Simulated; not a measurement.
# Scatterers in a linear Fe chain

Wanted: T(E), conductance and thermopower of the chain with each of a few defects.

Calculated with an electronic-structure code; DFT RPBE, plane waves, PAW; relaxation of a chain's period, in the first sound run; inputs show where later runs differ.

## 1. Starting point

The cell holds 1 atom: 1 Fe. Its edges and angles: a = 7.500 Å, b = 7.500 Å, c = 2.455 Å, α = 90.0°, β = 90.0°, γ = 90.0°. Vacuum lies along a and b. The structure's axis is c.

## 2. The relaxed wire

Band widths follow the bond lengths, so the chain is relaxed first. The atoms and the third cell vector are free; the box across stays fixed as vacuum. Moments are seeded so that a magnetic state can form if it lies lower. A Fermi-Dirac smearing is set since the result may be a metal. The pressure printed is a third of the stress's trace over the whole box, vacuum included; only the stress along the axis is relaxed.

Contents of input.yaml:

```yaml
crystal:
  lattice:
    - [7.5, 0.0, 0.0]
    - [0.0, 7.5, 0.0]
    - [0.0, 0.0, 2.4552]
  atoms:
    - { symbol: Fe, position: [0.5, 0.5, 0.0], spin: 3.0 }
magnetization:
  spin_polarized: true
kpoints:
  mp_grid: { grid: [1, 1, 33] }
scf:
  occupations: { method: fermi_dirac, width: 0.05 }
hamiltonian:
  xc: rpbe
relax:
  cell: { fix: [a, b, alpha, beta, gamma] }
  max_steps: 60
```

Started as:

```bash
$ dft run input.yaml --threads 4 --pin off --max-ram 8192MiB --backend cpu --events-out ev --progress --plain --runs-dir out
```

Numbers of over 12 decimals in the logs are rounded to 6 here.

Output:

```text
Engine: dft, x86_64-unknown-linux-gnu
Pseudopotentials: kind: paw
Pseudopotential: Fe, paw, valence charge 16, recommended cutoff 420 eV (normal), Fe.paw
Functional definition: RPBE
  parameter kappa = 0.804
  parameter beta = 0.066725
  exchange = rpbe_x(kappa = kappa, mu = beta*pi^2/3)
  correlation = pbe_c(beta = beta)
Crystal: 1 atoms, lattice volume = 138.105 Å³
Basis set: ecut = 420 eV, 2681 PW (Γ), exchange–correlation on 108×108×36 points (8 copies of the dense FFT grid, shifted against one another)
Bands: 14, of which v1, the nominal top of the filled ones, is band 8 counted from 1 (7 counted from 0)
Symmetry: 16 space group operations
Space group: P4/mmm (ITA 123), of the structure as read, at distance tolerance 5.2e-5 Å
Magnetic group: BNS 123.339 (UNI 999), of the structure as read, at distance tolerance 5.2e-5 Å
k-points: 17 of 33
Non-local potential: Fe, projectors of the file, l = 0: 3, l = 1: 2, l = 2: 3, l = 3: 1
PAW form: soft (Blöchl's): semilocal exchange-correlation on the pseudo side does not see the compensation charge
PAW frozen core: Fe, regenerated for the run's functional, and the local potential with it (the file was generated under x = pbe(κ = 0.804, μ = 0.219515), c = pbe(β = 0.066725))
PAW one-centre angular grid: Fe, 590 points (default); XC on 64 Gauss nodes
Initial density: superposition of atomic densities (neutral atoms: chi_scale 0, normalization atom)
Starting moments: Σ|m| = 3 μB on 1 of 1 site
Initial wavefunctions: pseudopotential atomic-orbital guess
Functional: x = rpbe, c = pbe(β = 0.066725)
SCF iter   1: F=—  HF=-4481.596791 eV  |F-HF|=—  |Δ(HF+E_count)|=         —  Δρ=2.92e-2 (↑2.92e-2 ↓1.71e-2)  dr2=1.33e0  dr2_m=4.61e-1  M=3.440 μB ∫|m|=3.447 μB  β_m=0.30  ethr=3.10e-3  ⟨swp⟩=5.4  Hψ=2695  notcnv=0
Mixer restart at iter 1: flushing history
preconditioner: auto → LDOS  [metal: Δε(μ)=0.009 eV  Ē_g=5.716 eV  σ=0.050 eV  W_gap=0.04  n_scr=20 (ndim 8)  ℏωp=8.9 eV  f_vac=0.670  D(μ)=4.96/eV (n_scr^D=28)]
spin=Collinear: LDOS preconditioning applied to the charge; magnetization (m = ρ↑ − ρ↓) channel mixes plain (no charge-response kernel on spin).
SCF iter   2: F=—  HF=-4481.899320 eV  |F-HF|=—  |Δ(HF+E_count)|=   3.03e-1  Δρ=1.68e-2 (↑1.68e-2 ↓1.43e-2)  dr2=4.22e-1  dr2_m=2.43e-1  M=3.475 μB ∫|m|=3.485 μB  β_m=0.55  ethr=3.10e-3  ⟨swp⟩=2.5  Hψ=1074  notcnv=0  defer=6
SCF iter   3: F=—  HF=-4482.302841 eV  |F-HF|=—  |Δ(HF+E_count)|=   4.04e-1  Δρ=3.92e-3 (↑3.57e-3 ↓3.92e-3)  dr2=2.02e-2  dr2_m=1.07e-2  M=3.421 μB ∫|m|=3.445 μB  β_m=0.59  ethr=2.64e-3  ⟨swp⟩=2.9  Hψ=875  notcnv=0  defer=6
SCF iter   4: F=—  HF=-4482.352523 eV  |F-HF|=—  |Δ(HF+E_count)|=         —  Δρ=1.99e-3 (↑1.13e-3 ↓1.99e-3)  dr2=2.10e-3  dr2_m=1.79e-3  M=3.405 μB ∫|m|=3.433 μB  β_m=0.59  ethr=1.26e-4  ⟨swp⟩=3.1  Hψ=1075  notcnv=0  defer=6
Mixer restart at iter 4: flushing history
SCF iter   5: F=—  HF=-4482.359303 eV  |F-HF|=—  |Δ(HF+E_count)|=   6.78e-3  Δρ=1.27e-3 (↑5.57e-4 ↓1.27e-3)  dr2=6.28e-4  dr2_m=7.47e-4  M=3.398 μB ∫|m|=3.426 μB  β_m=0.79  ethr=1.31e-5  ⟨swp⟩=2.2  Hψ=855  notcnv=0  defer=6
SCF iter   6: F=—  HF=-4482.362982 eV  |F-HF|=—  |Δ(HF+E_count)|=   3.68e-3  Δρ=4.01e-4 (↑2.92e-4 ↓4.01e-4)  dr2=1.88e-4  dr2_m=5.99e-5  M=3.396 μB ∫|m|=3.424 μB  β_m=0.84  ethr=3.92e-6  ⟨swp⟩=2.3  Hψ=965  notcnv=0  defer=6
SCF iter   7: F=—  HF=-4482.363085 eV  |F-HF|=—  |Δ(HF+E_count)|=   1.03e-4  Δρ=2.64e-4 (↑2.09e-4 ↓2.64e-4)  dr2=1.25e-4  dr2_m=2.12e-5  M=3.395 μB ∫|m|=3.424 μB  β_m=0.86  ethr=1.18e-6  ⟨swp⟩=2.0  Hψ=938  notcnv=0  defer=6
SCF iter   8: F=—  HF=-4482.363087 eV  |F-HF|=—  |Δ(HF+E_count)|=   2.57e-6  Δρ=1.46e-4 (↑5.87e-5 ↓1.46e-4)  dr2=2.73e-5  dr2_m=6.49e-6  M=3.396 μB ∫|m|=3.424 μB  β_m=0.87  ethr=7.80e-7  ⟨swp⟩=2.1  Hψ=761  notcnv=0  defer=6
SCF iter   9: F=—  HF=-4482.363084 eV  |F-HF|=—  |Δ(HF+E_count)|=   3.00e-6  Δρ=5.86e-5 (↑1.68e-5 ↓5.86e-5)  dr2=3.88e-6  dr2_m=9.36e-7  M=3.396 μB ∫|m|=3.424 μB  β_m=0.93  ethr=1.70e-7  ⟨swp⟩=2.2  Hψ=767  notcnv=0  defer=6
SCF iter  10: F=—  HF=-4482.363087 eV  |F-HF|=—  |Δ(HF+E_count)|=   2.37e-6  Δρ=1.39e-5 (↑5.87e-6 ↓1.39e-5)  dr2=1.45e-7  dr2_m=7.80e-8  M=3.396 μB ∫|m|=3.424 μB  β_m=0.94  ethr=2.42e-8  ⟨swp⟩=2.0  Hψ=875  notcnv=0  defer=6
SCF iter  11: F=—  HF=-4482.363086 eV  |F-HF|=—  |Δ(HF+E_count)|=   7.92e-7  Δρ=6.47e-6 (↑1.32e-6 ↓6.47e-6)  dr2=1.54e-8  dr2_m=1.50e-8  M=3.396 μB ∫|m|=3.424 μB  β_m=0.97  ethr=9.07e-10  ⟨swp⟩=2.5  Hψ=865  notcnv=0  defer=6
SCF iter  12: F=-4482.363085 eV  HF=-4482.363086 eV  |F-HF|=2.84e-7  |Δ(HF+E_count)|=  4.38e-10  Δρ=9.52e-7 (↑2.26e-7 ↓9.52e-7)  dr2=5.21e-10  dr2_m=2.99e-10  M=3.396 μB ∫|m|=3.424 μB  ethr=9.60e-11  ⟨swp⟩=1.9  Hψ=1652  notcnv=0
SCF 1 converged in 12 iterations: F = -4482.363085 eV  dr2 = 5.21e-10
  greatest PAW one-centre occupation: 1.004 electrons in one spin orbital (limit 2), on the Fe atom at site 0 (counted from 0), in its partial waves of l = 1
relax step   1: F+E_penalty+E_count = -4482.36308550 eV  Δ(F+E_penalty+E_count) = +0.000e0 eV  max|allowed force component| = 0.000e0 eV/Å  Δτ_max = 0.0000 Å  P = -0.692 GPa  Ω = 138.105 Å³  fix = [a, b, alpha, beta, gamma]  reactions: a -0.184, b -0.184 GPa  (12 SCF iters, dr2 threshold 1.00e-7 eV, accepted)
Crystal: 1 atoms, lattice volume = 135.205 Å³
Basis set: ecut = 420 eV, 2625 PW (Γ), exchange–correlation on 108×108×36 points (8 copies of the dense FFT grid, shifted against one another)
Initial density: handed on by an earlier stage of this run
Starting moments: Σ|m| = 3 μB on 1 of 1 site; this step starts from the density that it was given
Initial wavefunctions: those handed on with the density
iter 1 solved again at ethr=1.78e-5 eV; its pass at ethr=3.10e-3 eV (dr2=2.85e-3 eV) is discarded
SCF iter   1: F=—  HF=-4482.389035 eV  |F-HF|=—  |Δ(HF+E_count)|=         —  Δρ=1.54e-3 (↑6.83e-4 ↓1.54e-3)  dr2=3.21e-3  dr2_m=4.92e-4  M=3.394 μB ∫|m|=3.418 μB  β_m=0.65  ethr=1.78e-5  ⟨swp⟩=1.7  Hψ=3041  notcnv=0
preconditioner: auto → LDOS  [metal: Δε(μ)=0.046 eV  Ē_g=5.784 eV  σ=0.050 eV  W_gap=0.22  n_scr=8 (ndim 8)  ℏωp=9.0 eV  f_vac=0.700  D(μ)=2.47/eV (n_scr^D=12)]
spin=Collinear: LDOS preconditioning applied to the charge; magnetization (m = ρ↑ − ρ↓) channel mixes plain (no charge-response kernel on spin).
SCF iter   2: F=—  HF=-4482.388675 eV  |F-HF|=—  |Δ(HF+E_count)|=   3.60e-4  Δρ=4.93e-4 (↑2.39e-4 ↓4.93e-4)  dr2=1.54e-4  dr2_m=8.49e-5  M=3.393 μB ∫|m|=3.417 μB  β_m=0.54  ethr=1.78e-5  ⟨swp⟩=2.1  Hψ=832  notcnv=0
[...]
SCF iter   6: F=—  HF=-4482.403493 eV  |F-HF|=—  |Δ(HF+E_count)|=   2.07e-6  Δρ=2.43e-5 (↑1.99e-5 ↓2.43e-5)  dr2=4.22e-7  dr2_m=3.90e-7  M=3.374 μB ∫|m|=3.391 μB  β_m=0.94  ethr=5.11e-9  ⟨swp⟩=2.8  Hψ=1000  notcnv=0
SCF iter   7: F=—  HF=-4482.403493 eV  |F-HF|=—  |Δ(HF+E_count)|=   6.37e-7  Δρ=1.24e-5 (↑1.76e-6 ↓1.24e-5)  dr2=1.14e-7  dr2_m=4.37e-8  M=3.374 μB ∫|m|=3.391 μB  β_m=0.97  ethr=2.64e-9  ⟨swp⟩=2.6  Hψ=873  notcnv=0
SCF iter   8: F=—  HF=-4482.403494 eV  |F-HF|=—  |Δ(HF+E_count)|=   8.67e-8  Δρ=3.56e-6 (↑1.21e-6 ↓3.56e-6)  dr2=2.38e-8  dr2_m=2.28e-9  M=3.374 μB ∫|m|=3.391 μB  β_m=0.98  ethr=7.15e-10  ⟨swp⟩=2.9  Hψ=796  notcnv=0
SCF iter   9: F=-4482.403493 eV  HF=-4482.403493 eV  |F-HF|=5.97e-8  |Δ(HF+E_count)|=   3.12e-8  Δρ=1.25e-6 (↑2.18e-7 ↓1.25e-6)  dr2=1.40e-9  dr2_m=3.86e-10  M=3.374 μB ∫|m|=3.391 μB  ethr=1.49e-10  ⟨swp⟩=3.0  Hψ=1582  notcnv=0
SCF 3 converged in 9 iterations: F = -4482.403493 eV  dr2 = 1.40e-9
relax step   3: F+E_penalty+E_count = -4482.40349344 eV  Δ(F+E_penalty+E_count) = -1.462e-2 eV  max|allowed force component| = 0.000e0 eV/Å  Δτ_max = 0.0000 Å  P = -0.063 GPa  Ω = 130.067 Å³  energy of the carried Pulay correction = +5.058e-4 eV  fix = [a, b, alpha, beta, gamma]  reactions: a -0.191, b -0.191 GPa  (9 SCF iters, dr2 threshold 1.00e-7 eV, accepted)
[...]
relax step   4: F+E_penalty+E_count = -4482.40393158 eV  Δ(F+E_penalty+E_count) = -4.381e-4 eV  max|allowed force component| = 0.000e0 eV/Å  Δτ_max = 0.0000 Å  P = -0.125 GPa  Ω = 130.844 Å³  energy of the carried Pulay correction = +4.555e-4 eV  fix = [a, b, alpha, beta, gamma]  reactions: a -0.191, b -0.191 GPa  (8 SCF iters, dr2 threshold 9.48e-8 eV, accepted)
Basis set: ecut = 420 eV, 2527 PW (Γ), exchange–correlation on 108×108×32 points (8 copies of the dense FFT grid, shifted against one another)
Initial wavefunctions: pseudopotential atomic-orbital guess (no wavefunctions were taken with the density)
iter 1 solved again at ethr=8.39e-8 eV; its pass at ethr=3.10e-3 eV (dr2=1.34e-5 eV) is discarded
SCF iter   1: F=—  HF=-4482.403359 eV  |F-HF|=—  |Δ(HF+E_count)|=         —  Δρ=6.30e-5 (↑3.59e-5 ↓6.30e-5)  dr2=7.83e-6  dr2_m=3.47e-7  M=3.381 μB ∫|m|=3.399 μB  β_m=0.65  ethr=8.39e-8  ⟨swp⟩=3.1  Hψ=3971  notcnv=0
preconditioner: auto → LDOS  [metal: Δε(μ)=0.052 eV  Ē_g=5.954 eV  σ=0.050 eV  W_gap=0.26  n_scr=8 (ndim 8)  ℏωp=9.2 eV  f_vac=0.704  D(μ)=2.50/eV (n_scr^D=12)]
spin=Collinear: LDOS preconditioning applied to the charge; magnetization (m = ρ↑ − ρ↓) channel mixes plain (no charge-response kernel on spin).
SCF iter   2: F=—  HF=-4482.403362 eV  |F-HF|=—  |Δ(HF+E_count)|=   2.14e-6  Δρ=4.67e-5 (↑4.67e-5 ↓2.72e-5)  dr2=5.47e-6  dr2_m=1.49e-7  M=3.381 μB ∫|m|=3.399 μB  β_m=0.59  ethr=4.89e-8  ⟨swp⟩=2.0  Hψ=789  notcnv=0
SCF iter   3: F=—  HF=-4482.403361 eV  |F-HF|=—  |Δ(HF+E_count)|=   9.03e-7  Δρ=1.35e-5 (↑1.35e-5 ↓1.23e-5)  dr2=2.85e-7  dr2_m=1.15e-7  M=3.381 μB ∫|m|=3.399 μB  β_m=0.64  ethr=3.42e-8  ⟨swp⟩=2.0  Hψ=597  notcnv=0
SCF iter   4: F=—  HF=-4482.403359 eV  |F-HF|=—  |Δ(HF+E_count)|=   1.29e-6  Δρ=1.10e-5 (↑1.10e-5 ↓2.88e-6)  dr2=1.91e-7  dr2_m=3.31e-8  M=3.381 μB ∫|m|=3.399 μB  β_m=0.71  ethr=1.78e-9  ⟨swp⟩=2.3  Hψ=876  notcnv=0
SCF iter   5: F=—  HF=-4482.403360 eV  |F-HF|=—  |Δ(HF+E_count)|=   3.64e-7  Δρ=1.82e-6 (↑1.82e-6 ↓1.59e-6)  dr2=1.60e-9  dr2_m=2.79e-9  M=3.381 μB ∫|m|=3.399 μB  β_m=0.76  ethr=1.19e-9  ⟨swp⟩=2.0  Hψ=686  notcnv=0
SCF iter   6: F=—  HF=-4482.403360 eV  |F-HF|=—  |Δ(HF+E_count)|=   7.89e-9  Δρ=1.74e-6 (↑1.74e-6 ↓1.03e-6)  dr2=1.59e-9  dr2_m=1.64e-9  M=3.381 μB ∫|m|=3.399 μB  β_m=0.88  ethr=1.00e-11  ⟨swp⟩=2.5  Hψ=778  notcnv=0
SCF iter   7: F=—  HF=-4482.403360 eV  |F-HF|=—  |Δ(HF+E_count)|=   9.42e-9  Δρ=7.91e-7 (↑1.24e-7 ↓7.91e-7)  dr2=4.07e-10  dr2_m=1.57e-10  M=3.381 μB ∫|m|=3.399 μB  β_m=0.74  ethr=9.97e-12  ⟨swp⟩=2.9  Hψ=790  notcnv=0
SCF iter   8: F=—  HF=-4482.403360 eV  |F-HF|=—  |Δ(HF+E_count)|=   6.95e-9  Δρ=3.04e-7 (↑8.99e-8 ↓3.04e-7)  dr2=2.72e-11  dr2_m=4.05e-11  M=3.381 μB ∫|m|=3.399 μB  β_m=0.87  ethr=2.54e-12  ⟨swp⟩=3.0  Hψ=826  notcnv=0
SCF iter   9: F=—  HF=-4482.403360 eV  |F-HF|=—  |Δ(HF+E_count)|=  5.39e-10  Δρ=1.16e-7 (↑1.16e-7 ↓6.87e-8)  dr2=1.02e-11  dr2_m=7.02e-12  M=3.381 μB ∫|m|=3.399 μB  β_m=0.71  ethr=1.00e-12  ⟨swp⟩=3.0  Hψ=814  notcnv=0
SCF iter  10: F=—  HF=-4482.403360 eV  |F-HF|=—  |Δ(HF+E_count)|=  4.82e-10  Δρ=1.87e-8 (↑1.87e-8 ↓1.04e-8)  dr2=5.53e-13  dr2_m=9.42e-14  M=3.381 μB ∫|m|=3.399 μB  β_m=0.76  ethr=1.00e-12  ⟨swp⟩=2.2  Hψ=566  notcnv=0
SCF iter  11: F=-4482.403360 eV  HF=-4482.403360 eV  |F-HF|=2.64e-11  |Δ(HF+E_count)|=  8.19e-12  Δρ=8.69e-9 (↑4.02e-9 ↓8.69e-9)  dr2=6.75e-14  dr2_m=4.38e-14  M=3.381 μB ∫|m|=3.399 μB  ethr=1.00e-12  ⟨swp⟩=3.7  Hψ=1687  notcnv=0
SCF 5 converged in 11 iterations: F = -4482.403360 eV  dr2 = 6.75e-14
relax step   5: F+E_penalty+E_count = -4482.40335976 eV  Δ(F+E_penalty+E_count) = +5.718e-4 eV  max|allowed force component| = 0.000e0 eV/Å  Δτ_max = 0.0000 Å  P = -0.122 GPa  Ω = 130.844 Å³  fix = [a, b, alpha, beta, gamma]  reactions: a -0.189, b -0.189 GPa  stress off target by 1.23e-2 GPa on what of the cell is left free  SCF on the basis re-selected at this cell (its energy is not comparable with the rows above)  (11 SCF iters)
basis re-selected at this cell: Δ(F+E_penalty+E_count) = +5.718e-4 eV, ΔP = +0.004 GPa vs the last step (what re-selecting the basis moved, of the pressure what is left beyond the Pulay correction that the steps carried, after the strain that the cell walked since its last selection, with what the two solves' SCF thresholds leave and, on support functions, any second-order correction that the steps lacked; it is no measure of the basis error at this ecutwfc). The dense FFT grid was sized anew with the basis: this SCF ran on 54×54×16 points, the steps before it on 54×54×18, so part of this shift can come from that change (see relax.cell in the input reference). [rest of the remark cut]
SCF converged after 11 iterations
Magnetization: 3.3807 μB (9.6903 up, 6.3097 down)
Absolute magnetization: 3.3986 μB (∫|ρ↑−ρ↓|, with the PAW one-centre terms)
Spin contamination: 0.0238 ħ² per cell (⟨S²⟩ above its minimum at these occupations)
Per-site moments (μB) at R_I (Å): [(3.051830, 0.959523)]
Free energy (F): -4482.403360 eV
Harris-Foulkes:  -4482.403360 eV  (|F-HF|=2.64e-11)
Internal energy: -4482.382889 eV  (E = F + TS)
E sigma→0 (E₀):  -4482.393125 eV
Entropy (-TS):   -0.020470 eV (-20.470 meV/atom)
Fermi energy:    -1.759453 eV
--- Per-component energies (eV) ---
  E_band       = -539.625347
  E_kinetic    = 344.710213
  E_local      = -5660.604726  (includes V_loc(G=0)·N_el)
  E_nonlocal   = 228.854359
  E_hartree    = 2501.771390
  E_xc         = -113.059671
  E_vxc        = -144.615109  (∫ρ·V_xc dr)
  E_paw        = -1378.689831  (= ΣΔE_a)
  E_vpaw       = -311.513726  (= ΣTr[D̂ρ^β])
  E_aug_tail   = 0.000837  (compensation charges beyond the density's cutoff)
  E_ewald      = -405.317341
  E_core_change = -0.048119  (= ΣΔE_core)
  E_smearing   = -0.020470  (= −TS)
  E_closure    = -0.000000  (closes the sum)
  Σ components = -4482.403360   (vs F -4482.403360, Δ=0.00e0)
--- Forces (eV/Å), atoms counted from 1 ---
  atom   1  Fe    -0.00000000     0.00000000     0.00000000
  max |Σ_I F_I| component: 2.02e-28 eV/Å
--- Stress (GPa, compression-positive) ---
       -0.188503       0.000000       0.000000
        0.000000      -0.188503       0.000000
        0.000000       0.000000       0.012338
  P = ⅓ Tr σ = -0.1216 GPa (-1.216 kbar)
--- Relaxed structure (4 steps of the walk, 4 accepted, 1 SCFs on fresh bases) ---
  F+E_penalty+E_count = -4482.40335976 eV   max|allowed force component| = 0.000e0 eV/Å   (the final SCF, on the basis selected at the relaxed cell)
  cell:  # Å, volume = 130.8440 Å³
    - [7.5, 0.0, 0.0]
    - [0.0, 7.5, 0.0]
    - [0.0, 0.0, 2.326116]
  atoms:
    - { symbol: Fe, position: [0.500000, 0.500000, 0.0] }
```

Run time: 2.6 s. Hardware: 4 threads of AMD EPYC 9R45, shared host; peak memory 0.48 GiB.

The steps of the relaxation:

| step | energy less that of the first step (eV) | largest force component (eV/Å) | pressure (GPa) | volume (Å³) |
| --- | --- | --- | --- | --- |
| 1 | 0.0000 | 0.0000 | -0.69 | 138.10 |
| 2 | -0.0258 | 0.0000 | -0.49 | 135.21 |
| 3 | -0.0404 | 0.0000 | -0.06 | 130.07 |
| 4 | -0.0408 | 0.0000 | -0.13 | 130.84 |
| 5* | -0.0403 | 0.0000 | -0.12 | 130.84 |

Relaxation steps marked * repeat the geometry before them on a plane-wave basis chosen anew for their cell, so energy and pressure can jump there.

| cell as run | before | after | change |
| --- | --- | --- | --- |
| c (Å) | 2.455 | 2.326 | -5.3 % |

Final coordinates:

```
Fe
1.0
     7.50000    0.00000    0.00000
     0.00000    7.50000    0.00000
     0.00000    0.00000    2.32612
Fe
1
Direct
  0.50000 0.50000 0.00000
```

Numbers from this step:

* energy at zero smearing: -4482.3931 eV
* total moment: 3.381 μB
* absolute moment: 3.399 μB
* cell length along the wire: 2.326 Å

Site moment by atom:

| atom | site moment (μB) |
| --- | --- |
| Fe1 | 3.05 |

The cell's length comes to 2.326 Å with an absolute moment of 3.40 μB a cell.

[end of part 1 of 7]

[Logs are printed without paths, hosts, clocks, repeated set-up lines and the standing remarks that a program may print on its own settings, such as how far it seeks lower states.]

[Hosts, paths, dates, database ids (printed as entryN), source tags and the programs' standing remarks are cut or masked in the printed files.]
